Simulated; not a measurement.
Rows from a G0W0 calculation on TeWS (2H monolayer (Janus)) (G0W0 on PBEsol, plane waves, PAW; PAW set soft_1; 6×6×1 mesh, 1017 empty bands, screening to 135 eV, PAW set soft_1 files), in eV. Spin-orbit coupling is left out.

| row | k | band | start | Σx | Σc at the solution | Vxc |
| --- | --- | --- | --- | --- | --- | --- |
| A | (0.167, 0.167, 0.000) | c2 | -2.822 | -14.013 | -4.229 | -18.626 |
| B | Γ | v2 | -5.975 | -19.765 | 0.728 | -18.765 |
| C | Γ | c1 | -2.281 | -13.731 | -4.138 | -18.239 |
| D | Γ | v1 | -5.086 | -17.660 | 0.576 | -16.712 |
| E | (0.167, 0.167, 0.000) | c1 | -3.718 | -13.158 | -3.571 | -17.076 |
| F | (0.167, 0.167, 0.000) | v1 | -5.572 | -18.698 | 0.891 | -17.447 |

**Question.** Work out each quasiparticle level and how far it moved.

The quasiparticle equation reads E = start + Σx + Σc(E) − Vxc.

| row | E (eV) | shift (eV) |
| --- | --- | --- |
| A | -2.438 | +0.384 |
| B | -6.247 | −0.272 |
| C | -1.910 | +0.371 |
| D | -5.459 | −0.373 |
| E | -3.373 | +0.346 |
| F | -5.932 | −0.360 |

The gap over the computed points goes from 1.37 eV to 2.09 eV.

Limits: not at the basis limit; coarse mesh for a sheet; no spin-orbit coupling.

Cost of the run (G0W0, PBEsol, TeWS, 3 atoms, k-mesh 6×6×1, cutoff 420 eV, 1017 empty bands, screening cutoff 135 eV, contour deformation): 25 min of wall time on 4 threads of Arm Neoverse V2, shared host.

[Runs of the session that timed out or met a known fault of the program may be left out.]

[Cells called generated may have been cut or substituted from an entry of the Crystallography Open Database or the Materials Project.]

[Hosts, paths, dates, database ids (printed as entryN), source tags and the programs' standing remarks are cut or masked in the printed files.]
